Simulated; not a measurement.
# Stack of 1T-CrSe2 under Sc2CCl2 MXene, upper layer turned by 180° in a perpendicular field, part 4 of 4

What dipole does a perpendicular field induce in the stack of 1T-CrSe2 under Sc2CCl2 MXene, upper layer turned by 180°? A positive field points along +c.

Plane-wave DFT, PBE+U-D3(BJ), built-in PAW (the session's first sound run).

So far. Step 11 (Relaxing in the field, field -0.1 V/Å): The dipole is -0.0649 e·Å, -0.0723 e·Å from its value without field.

### 12. Response, atoms relaxed

This step: plane-wave DFT, PBE+U-D3(BJ), built-in PAW; response to a field along the normal, atoms relaxed.

The same analysis on the two relaxed runs holds the ionic part too; their mesh is coarser, so small differences from the held value can come from that.

Numbers from this step:

```
equivalent conductor thickness p/(ε₀AE) : 13.02 Å
distance between the outer atoms        : 12.02 Å
```

Dipole of the cell against applied field:

| applied field (V/Å) | dipole of the cell (e·Å) |
| --- | --- |
| -0.1000 | -0.0649 |
| 0.1000 | 0.0820 |

The total moment stays at 2.41 μB for applied field from -0.1 to 0.1 V/Å.

Local field over the applied field, running mean. From the potentials at -0.1 and 0.1 V/Å; running mean over 2.5 Å. Local field over applied field against z:

z (Å), local field over applied field and a bar from the least value:
```
        5      0.996 ##############################
        6      0.966 #############################
        7      0.828 #########################
        8      0.456 ##############
        9      0.160 #####
       10     -0.023 
       11     -0.008 
       12      0.077 ###
       13      0.201 #######
       14      0.305 ##########
       15      0.240 ########
       16      0.105 ####
       17     -0.010 
       18      0.004 #
       19     -0.001 #
       20      0.028 #
       21      0.325 ##########
       22      0.640 ###################
       23      0.777 #######################
       24      0.981 #############################
       25      0.999 ##############################
```

Electrons, planar mean, per unit field. The induced electron density by z:

| z (Å) | induced electron density (e/Å³ per V/Å) |
| --- | --- |
| 4.5 | 5.5e-6 |
| 5.0 | 1.7e-5 |
| 5.5 | 5.7e-5 |
| 6.0 | 1.7e-4 |
| 6.5 | 4.5e-4 |
| 7.0 | 0.00107 |
| 7.5 | 0.00192 |
| 8.0 | 8.1e-4 |
| 8.5 | -0.0146 |
| 9.0 | 0.00102 |
| 9.5 | 0.0140 |
| 10.0 | -0.0186 |
| 10.5 | -0.0130 |
| 11.0 | 0.0305 |
| 11.5 | -0.00410 |
| 12.0 | -0.0202 |
| 12.5 | 0.0233 |
| 13.0 | 0.00131 |
| 13.5 | 6.8e-5 |
| 14.0 | 0.00279 |
| 14.5 | 0.00949 |
| 15.0 | 0.00282 |
| 15.5 | -0.00181 |
| 16.0 | -0.0105 |
| 16.5 | -0.00987 |
| 17.0 | 0.00468 |
| 17.5 | 0.0118 |
| 18.0 | 0.00161 |
| 18.5 | -0.00991 |
| 19.0 | -0.0184 |
| 19.5 | 0.00628 |
| 20.0 | 0.0187 |
| 20.5 | 0.0122 |
| 21.0 | -0.00144 |
| 21.5 | -0.0125 |
| 22.0 | -0.00960 |
| 22.5 | -0.00295 |
| 23.0 | -8.6e-4 |
| 23.5 | -2.4e-4 |
| 24.0 | -6.9e-5 |
| 24.5 | -1.8e-5 |
| 25.0 | -4.7e-6 |
| 25.5 | -1.4e-6 |

The induced dipole is that of a conductor 13.02 Å thick.

### 13. A changed input: basis.xc_grid = 1

This step: plane-wave DFT, PBE+U-D3(BJ), built-in PAW.

A run with a changed input: it repeats the earlier run at 0.03 V/Å with basis.xc_grid to 1.

Input file input.yaml:

```yaml
crystal:
  lattice:
    - [3.4340549613, 0.0, 0.0]
    - [-1.7170274806, 2.9739788344, 0.0]
    - [0.0, 0.0, 30.0120540588]
  atoms:
    - { symbol: Se, position: [0.6666666667, 0.3333333333, 0.2998795078], spin: -0.25 }
    - { symbol: Cr, position: [0.0, 0.0, 0.3524957388], spin: 2.82 }
    - { symbol: Se, position: [0.3333333333, 0.6666666667, 0.4041979388], spin: -0.24 }
    - { symbol: Cl, position: [0.0, 0.0, 0.5081387936] }
    - { symbol: Sc, position: [0.6666666667, 0.3333333333, 0.5632642517] }
    - { symbol: C, position: [0.3333333333, 0.6666666667, 0.603995822] }
    - { symbol: Sc, position: [0.0, 0.0, 0.6447178787] }
    - { symbol: Cl, position: [0.6666666667, 0.3333333333, 0.7001204922] }
magnetization:
  spin_polarized: true
kpoints:
  mp_grid: { grid: [18, 18, 1] }
  band_path:
    path: [[0, 0, 0], [0.5, 0, 0], [0.33333333, 0.33333333, 0], [0, 0, 0]]
    npoints: 16
hamiltonian:
  xc: pbe
  dispersion: d3bj
  hubbard: { sites: [{ species: Cr, l: d, u_eff: 2.0 }] }
scf:
  occupations: { method: fermi_dirac, width: 0.05 }
  convergence: { dr2_threshold: 1.0e-10 }
efield:
  axis: 3
  dipole_correction: true
  ramp_position: 0.97
  ramp_width: 0.06
  amplitude: 0.03
output:
  write_potential: true
  write_density: true
  volumetric_format: npy
basis:
  xc_grid: 1
```

On the command line:

```console
> dft run input.yaml --threads 4 --pin off --max-ram 12288MiB --backend cpu --events-out ev --progress --plain --runs-dir out
```

Numbers of over 12 decimals in the logs are rounded to 6 here.

Log:

```text
[...]
Crystal: 8 atoms, lattice volume = 306.507 Å³
Basis set: ecut = 420 eV, 5969 PW (Γ)
Bands: 54, of which v1, the nominal top of the filled ones, is band 43 counted from 1 (42 counted from 0)
Symmetry: 6 space group operations
k-points: 37 of 324 (time reversal used)
[...]
Starting moments: Σ|m| = 3.31 μB on 3 of 8 sites
[...]
SCF iter   1: F=—  HF=-21016.461867 eV  |F-HF|=—  |Δ(HF+E_count)|=         —  Δρ=1.03e-1 (↑1.03e-1 ↓3.38e-2)  dr2=2.41e2  dr2_m=5.23e0  M=0.279 μB ∫|m|=1.404 μB  β_m=0.30  ethr=3.10e-3  p=0.024 e·Å  D=1.42e-2 V/Å  ΔV_dip=-0.43 eV  dr2_dipole=6.17e1  V_vac-E_F(+/−)=6.29/5.89 eV  ⟨swp⟩=7.8  Hψ=15576  notcnv=0
[...]
SCF iter  32: F=-21007.548639 eV  HF=-21007.548639 eV  |F-HF|=5.46e-11  |Δ(HF+E_count)|=  1.75e-10  Δρ=4.88e-8 (↑4.88e-8 ↓2.74e-8)  dr2=2.38e-11  dr2_m=8.35e-13  M=2.457 μB ∫|m|=3.842 μB  ethr=1.00e-12  p=0.029 e·Å  D=1.71e-2 V/Å  ΔV_dip=-0.51 eV  dr2_dipole=2.08e-12  V_vac-E_F(+/−)=5.99/5.67 eV  ⟨swp⟩=2.3  Hψ=7534  notcnv=0
[...]
SCF 1 converged in 32 iterations: F = -21007.548639 eV  dr2 = 2.38e-11
[...]
SCF converged after 32 iterations
Magnetization: 2.4569 μB (44.2284 up, 41.7716 down)
Absolute magnetization: 3.8124 μB (∫|ρ↑−ρ↓|, with the PAW one-centre terms)
[...]
Per-site moments (μB) at R_I (Å): [(-0.238974, 1.045550), (2.827402, 1.038538), (-0.232005, 1.038538), (-0.00303602, 1.065180), (6.699840897912822e-5, 0.960803), (-0.000879507, 0.960741), (-0.000286823, 0.960741), (-5.11325426225537e-5, 1.067382)]
Free energy (F): -21007.548639 eV
[...]
Internal energy: -21007.536113 eV  (E = F + TS)
E sigma→0 (E₀):  -21007.542376 eV
Entropy (-TS):   -0.012525 eV (-1.566 meV/atom)
Fermi energy:    1.204102 eV
Dipole field:    D = 0.017083 V/Å  (p = 0.028937 e·Å, saw-weighted, corrected)
Work function:   not extracted (applied field tilts the vacuum); planar V_es + V_field profile in the machine report
[...]
--- Band table (eV; the first three rows and the last of 74) ---
  k-point 0 ↑: bands = [... 39 lower, 0.0431, 0.5776, 1.0083, 1.0083, 2.5898, 2.5898, 3.5033, 3.5033, ... 7 higher]
  k-point 1 ↑: bands = [... 39 lower, 0.0916, 0.6023, 0.9120, 0.9807, 2.4074, 2.5662, 3.4516, 3.5556, ... 7 higher]
  k-point 2 ↑: bands = [... 39 lower, 0.1692, 0.5747, 0.7747, 0.9129, 1.9947, 2.4871, 3.2826, 3.6430, ... 7 higher]
  k-point 36 ↓: bands = [... 39 lower, -0.4035, -0.3839, 0.4886, 4.0231, 4.3055, 4.3076, 4.7333, 4.7342, ... 7 higher]
Occupation matrices written to <dir>
```

Wall time 77 s (4 threads of AMD EPYC 9R14 (Zen 4), shared host); peak memory 1.9 GiB; 5 min of CPU time.

This step gave:

```yaml
energy_at_zero_smearing: -21007.5424 eV
total_moment: 2.457 μB
site_moments: -0.2390, 2.827, -0.2320, -0.003036, 6.70e-5, -8.80e-4, -2.87e-4, -5.11e-5 μB
dipole_along_the_normal: 0.02894 e·Å
```

Deep bands are left out, so band numbers here count from the lowest band kept and differ from the log's. The electronic bands at the labelled points (eV, zero at the Fermi level; # counts the bands kept):

| point | up #16 | up #17 | up #18 | up #19 | down #13 | down #14 | down #15 | down #16 |
| --- | --- | --- | --- | --- | --- | --- | --- | --- |
| Γ | -0.20 | -0.20 | 1.39 | 1.39 | -0.20 | -0.20 | 1.06 | 1.06 |
| halfway | -0.66 | -0.45 | -0.06 | 0.78 | -0.96 | -0.75 | -0.45 | -0.03 |
| M | -0.83 | -0.62 | -0.48 | -0.40 | -1.31 | -0.83 | -0.61 | -0.48 |
| halfway | -0.89 | -0.78 | -0.63 | -0.41 | -1.60 | -1.58 | -1.09 | -0.78 |
| K | -1.08 | -0.72 | -0.47 | -0.46 | -1.66 | -1.61 | -1.59 | -0.72 |
| halfway | -0.80 | -0.73 | -0.09 | 0.32 | -1.02 | -0.93 | -0.74 | -0.63 |
| Γ | -0.20 | -0.20 | 1.39 | 1.39 | -0.20 | -0.20 | 1.06 | 1.06 |

| quantity | this run | earlier run | difference |
| --- | --- | --- | --- |
| dipole along the normal (e·Å) | 0.02894 | 0.02894 | 0 |
| total moment (μB) | 2.457 | 2.457 | 0 |

Nothing in the table moves by 0.01 in its unit (for the dipole 0.5 % and 5e-5 e·Å).

### 14. Varying the input: hamiltonian.hubbard

This step: plane-wave DFT, PBE+U-D3(BJ), built-in PAW, but for the change named below.

Another changed input: it repeats the earlier run at 0.03 V/Å with hamiltonian.hubbard from sites: [species: Cr, l: d, u_eff: 2.0] to sites: [species: Sc, l: d, u_eff: 3.0], double_counting: amf.

input.yaml: that of step 13 with these lines changed.

```diff
@@ -24,3 +24,3 @@
   dispersion: d3bj
-  hubbard: { sites: [{ species: Cr, l: d, u_eff: 2.0 }] }
+  hubbard: { sites: [{ species: Sc, l: d, u_eff: 3.0 }], double_counting: amf }
 scf:
@@ -38,3 +38 @@
   volumetric_format: npy
-basis:
-  xc_grid: 1
```

Log:

```text
[...]
Crystal: 8 atoms, lattice volume = 306.507 Å³
Basis set: ecut = 420 eV, 5969 PW (Γ)
Bands: 54, of which v1, the nominal top of the filled ones, is band 43 counted from 1 (42 counted from 0)
Symmetry: 6 space group operations
k-points: 37 of 324 (time reversal used)
[...]
Starting moments: Σ|m| = 3.31 μB on 3 of 8 sites
[...]
SCF iter   1: F=—  HF=-21019.383539 eV  |F-HF|=—  |Δ(HF+E_count)|=         —  Δρ=1.13e-1 (↑1.13e-1 ↓3.29e-2)  dr2=2.79e2  dr2_m=6.77e0  M=0.058 μB ∫|m|=0.810 μB  β_m=0.30  ethr=3.10e-3  p=0.024 e·Å  D=1.42e-2 V/Å  ΔV_dip=-0.43 eV  dr2_dipole=7.30e1  V_vac-E_F(+/−)=6.17/5.77 eV  ⟨swp⟩=7.8  Hψ=15516  notcnv=0
[...]
SCF iter  32: F=-21009.063106 eV  HF=-21009.063106 eV  |F-HF|=2.18e-11  |Δ(HF+E_count)|=  1.13e-10  Δρ=3.45e-8 (↑3.45e-8 ↓1.08e-8)  dr2=6.42e-12  dr2_m=7.44e-13  M=2.203 μB ∫|m|=3.207 μB  ethr=1.00e-12  p=0.027 e·Å  D=1.60e-2 V/Å  ΔV_dip=-0.48 eV  dr2_dipole=5.46e-14  V_vac-E_F(+/−)=5.63/5.29 eV  ⟨swp⟩=2.0  Hψ=7436  notcnv=0
[...]
SCF 1 converged in 32 iterations: F = -21009.063106 eV  dr2 = 6.42e-12
[...]
SCF converged after 32 iterations
Magnetization: 2.2034 μB (44.1017 up, 41.8983 down)
Absolute magnetization: 3.1850 μB (∫|ρ↑−ρ↓|, with the PAW one-centre terms)
[...]
Per-site moments (μB) at R_I (Å): [(-0.177296, 1.045550), (2.440983, 1.038538), (-0.167516, 1.038538), (-0.00196779, 1.065180), (0.000176568, 0.960803), (-0.000575512, 0.960741), (-0.000146136, 0.960741), (-2.831017585633295e-5, 1.067382)]
Free energy (F): -21009.063106 eV
[...]
Internal energy: -21009.040889 eV  (E = F + TS)
E sigma→0 (E₀):  -21009.051998 eV
Entropy (-TS):   -0.022217 eV (-2.777 meV/atom)
Fermi energy:    1.549121 eV
Dipole field:    D = 0.016045 V/Å  (p = 0.027179 e·Å, saw-weighted, corrected)
Work function:   not extracted (applied field tilts the vacuum); planar V_es + V_field profile in the machine report
[...]
DFT+U double counting: amf (around mean field; hamiltonian.hubbard.double_counting)
--- Band table (eV; the first three rows and the last of 74) ---
  k-point 0 ↑: bands = [... 39 lower, 0.4596, 0.8205, 1.0049, 1.0049, 2.6107, 2.6107, 3.6938, 3.6938, ... 7 higher]
  k-point 1 ↑: bands = [... 39 lower, 0.5276, 0.7728, 0.9251, 0.9784, 2.4514, 2.5985, 3.6403, 3.7455, ... 7 higher]
  k-point 2 ↑: bands = [... 39 lower, 0.5476, 0.6172, 0.8287, 0.9127, 2.1216, 2.5497, 3.4674, 3.7193, ... 7 higher]
  k-point 36 ↓: bands = [... 39 lower, -0.4016, -0.4012, 0.5056, 3.6490, 3.7326, 3.7428, 4.1801, 4.4002, ... 7 higher]
Occupation matrices written to <dir>
```

The job ended after 76 s (4 threads; peak memory 1.9 GiB).

Numbers from this step:

```yaml
energy_at_zero_smearing: -21009.0520 eV
total_moment: 2.203 μB
site_moments: -0.1773, 2.441, -0.1675, -0.001968, 1.77e-4, -5.76e-4, -1.46e-4, -2.83e-5 μB
dipole_along_the_normal: 0.02718 e·Å
```

Deep bands are left out, so band numbers here count from the lowest band kept and differ from the log's. The electronic bands at the labelled points (eV, zero at the Fermi level; # counts the bands kept):

| point | up #16 | up #17 | up #18 | up #19 | down #12 | down #14 | down #15 | down #16 |
| --- | --- | --- | --- | --- | --- | --- | --- | --- |
| Γ | -0.54 | 1.06 | 1.06 | 2.14 | -0.54 | 0.81 | 0.81 | 1.37 |
| halfway | -0.79 | 0.06 | 0.60 | 1.22 | -1.25 | -0.79 | -0.43 | 1.11 |
| M | -0.72 | -0.53 | -0.20 | 0.54 | -1.83 | -0.87 | -0.82 | 0.54 |
| halfway | -0.59 | -0.34 | -0.20 | 1.39 | -2.00 | -1.40 | -1.10 | 1.39 |
| K | -0.60 | -0.21 | -0.21 | 1.75 | -2.02 | -1.95 | -1.04 | 2.10 |
| halfway | -0.93 | 0.05 | 0.24 | 1.64 | -1.45 | -1.05 | -0.97 | 1.54 |
| Γ | -0.54 | 1.06 | 1.06 | 2.14 | -0.54 | 0.81 | 0.81 | 1.37 |

Site moment by atom:

| atom | site moment (μB) |
| --- | --- |
| Se1 | -0.18 |
| Cr2 | 2.44 |
| Se3 | -0.17 |
| Cl4 | 0.00 |
| Sc5 | 0.00 |
| C6 | 0.00 |
| Sc7 | 0.00 |
| Cl8 | 0.00 |

| quantity | this run | earlier run | difference |
| --- | --- | --- | --- |
| dipole along the normal (e·Å) | 0.02718 | 0.02894 | -0.0018 |
| total moment (μB) | 2.203 | 2.457 | -0.25 |

What moves beyond 0.01 in its unit (for the dipole 0.5 % and 5e-5 e·Å): total moment (-0.253 μB) and dipole along the normal (-0.00176 e·Å).

### 15. Outcome

```json
{
  "gap without field": "none",
  "work function, upper face": "5.75 eV",
  "step between the vacuum levels": "-0.131 eV",
  "equivalent conductor thickness, atoms held": "12.7 Å",
  "equivalent conductor thickness, atoms relaxed": "13.0 Å"
}
```

**Reading.** The induced dipole equals that of a perfect conductor 12.65 Å thick, while the outer atoms lie 12.01 Å apart. The two faces differ: the vacuum level above lies 0.13 eV lower than the one below. Letting the atoms follow the field adds 0.36 Å to the equivalent conductor thickness: the ionic part of the response. There is no gap over 0.03 eV, with or without the field. The magnetic order is the one reached from the typed start; other orders were not compared. Spin-orbit coupling is left out. The MXene's terminations sit over the metal atoms of its far layer; the site over carbon or nitrogen, which some compounds prefer, was not run.

[Logs are printed without paths, hosts, clocks, repeated set-up lines and the standing remarks that a program may print on its own settings, such as how far it seeks lower states.]

[Hosts, paths, dates, database ids (printed as entryN), source tags and the programs' standing remarks are cut or masked in the printed files.]

[Maps of the electrostatic potential energy from the program leave out the sawtooth potential of an applied field or a dipole correction, so their vacuum need not be flat; planar profiles and work functions include it.]
